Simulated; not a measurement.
Entries from a set of simulations; values are calculated unless marked as measured.

```
PIr, from a guessed structure to a relaxed one
1.0
     0.00000    2.46367    2.46367
     2.46367    0.00000    2.46367
     2.46367    2.46367    0.00000
Ir P
1 1
Direct
  0.00000 0.00000 0.00000
  0.50000 0.50000 0.50000
# method: DFT, PBE, plane-wave PAW, files of the set soft_1, scalar-relativistic, no spin, cell and ions relaxed at zero pressure; PAW set soft_1 (and 1 further level or step)
# program: unnamed code
# settings of one run: cutoff 420 eV, 9×9×9 k-mesh, Fermi-Dirac occupations, smearing width 0.05 eV, PAW set soft 1
# cost: 2 runs, 3.9 s in all on 4 threads of Arm Neoverse V2, shared host (the runs of this entry)
# notes: Bands cross the Fermi level, so it is a metal or semimetal at this level. Spin-orbit coupling is left out, which can matter for elements this heavy. The runs have no spin, and magnetism wasn’t tested.
# space group, relaxed: Fm-3m
# conventional cell: a = 4.927, b = 4.927, c = 4.927 Å; α = 90.0°, β = 90.0°, γ = 90.0°
# volume per atom: 14.95 Å³ (guess 15.79)
```

[Logs are printed without paths, hosts, clocks, repeated set-up lines and the standing remarks that a program may print on its own settings, such as how far it seeks lower states.]

[Hosts, paths, dates, database ids (printed as entryN), source tags and the programs' standing remarks are cut or masked in the printed files.]
